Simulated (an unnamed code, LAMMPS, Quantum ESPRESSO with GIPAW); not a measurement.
# What 7Li NMR sees in a model silicate glass

The model is a silicate glass of 36 atoms, Si7Mg3Li6O20, relaxed by DFT.

```
Si Mg Li O
1.0
     7.37985    0.02849    0.18643
     0.02849    7.49967   -0.03953
     0.18643   -0.03953    7.28292
Si Mg Li O
7 3 6 20
Direct
  0.96527 0.47607 0.65226
  0.90016 0.99854 0.98507
  0.97548 0.07091 0.56280
  0.27828 0.56042 0.36767
  0.39296 0.12141 0.62510
  0.78769 0.40703 0.01845
  0.25451 0.85320 0.10085
  0.33113 0.44776 0.95879
  0.88692 0.72136 0.30065
  0.65526 0.42860 0.44406
  0.72015 0.83922 0.63383
  0.30961 0.16906 0.28263
  0.36315 0.73755 0.67730
  0.57534 0.72997 0.00986
  0.51440 0.09153 0.93356
  0.63467 0.02623 0.29610
  0.81954 0.61025 0.56959
  0.90291 0.27983 0.57084
  0.19613 0.06717 0.52301
  0.77690 0.18170 0.02472
  0.79163 0.83405 0.07293
  0.16505 0.73570 0.28029
  0.60288 0.48284 0.94297
  0.26821 0.40270 0.21924
  0.43142 0.96442 0.14972
  0.85624 0.96138 0.42321
  0.16801 0.52892 0.57173
  0.50953 0.21111 0.45384
  0.92419 0.97543 0.76128
  0.47305 0.62308 0.43093
  0.34564 0.24275 0.80344
  0.49767 0.94647 0.69807
  0.30054 0.70928 0.93857
  0.82084 0.47469 0.22432
  0.96574 0.45825 0.87632
  0.10102 0.00884 0.06699
```

Atoms are numbered through the whole cell, in this order.

```
atom  surroundings  mean bond (Å)
Li11         Li[4]          1.967
Li12         Li[5]          2.090
Li13         Li[4]          2.053
Li14         Li[4]          2.039
Li15         Li[4]          2.028
Li16         Li[5]          2.162
```

**Question.** What NMR parameters does DFT with PBEsol give for these sites (GIPAW shieldings, PAW field gradients)?

σ_iso holds no macroscopic shape term. C_Q is for 7Li.

```csv
atom,σ_iso (ppm),span (ppm),C_Q (MHz),η_Q
Li11,79.46,13.4,0.305,0.37
Li12,79.30,11.5,0.220,0.29
Li13,79.53,11.9,-0.369,0.16
Li14,79.22,12.9,-0.357,0.59
Li15,78.97,8.6,0.150,0.09
Li16,80.12,11.6,-0.311,0.51
```

The 7Li classes overlap, and bond length explains only part of their spread (correlation with the shift (read from the shieldings) -0.64 over 6 atoms). A cell this small, quenched at 20 K/ps, samples local units but gives no reliable shares of them. Strain and the lack of motion tend to raise the couplings of tetrahedral and modifier sites above measured ones. The k mesh (2×2×2, shifted) is coarse and was not converged for this cell.

Simulated data, not a measurement (program: the unnamed code and Quantum ESPRESSO with GIPAW).

Measured cost of this study's runs, whether or not they are used above (PBEsol, Li6Mg3Si7O20, 36 atoms, k-mesh 2×2×2), on shared hosts:

| program | run | cutoff | hardware | wall time |
| --- | --- | --- | --- | --- |
| unnamed code | SCF and fields at the nuclei | 420 eV | 4 threads of AMD EPYC 9R45 (Zen 5) | 5.7 s |

Each time is that of one step. Some steps read the files of earlier runs, which need not all be listed here.

[Logs are printed without paths, hosts, clocks, repeated set-up lines and the standing remarks that a program may print on its own settings, such as how far it seeks lower states.]

[Hosts, paths, dates, database ids (printed as entryN), source tags and the programs' standing remarks are cut or masked in the printed files.]

[Where a shifted k mesh is named, it is that of the shielding runs; field gradients and relaxations by the unnamed code can have run on the unshifted mesh.]

[This study's Quantum ESPRESSO runs used a patched development version (8.0dev).]
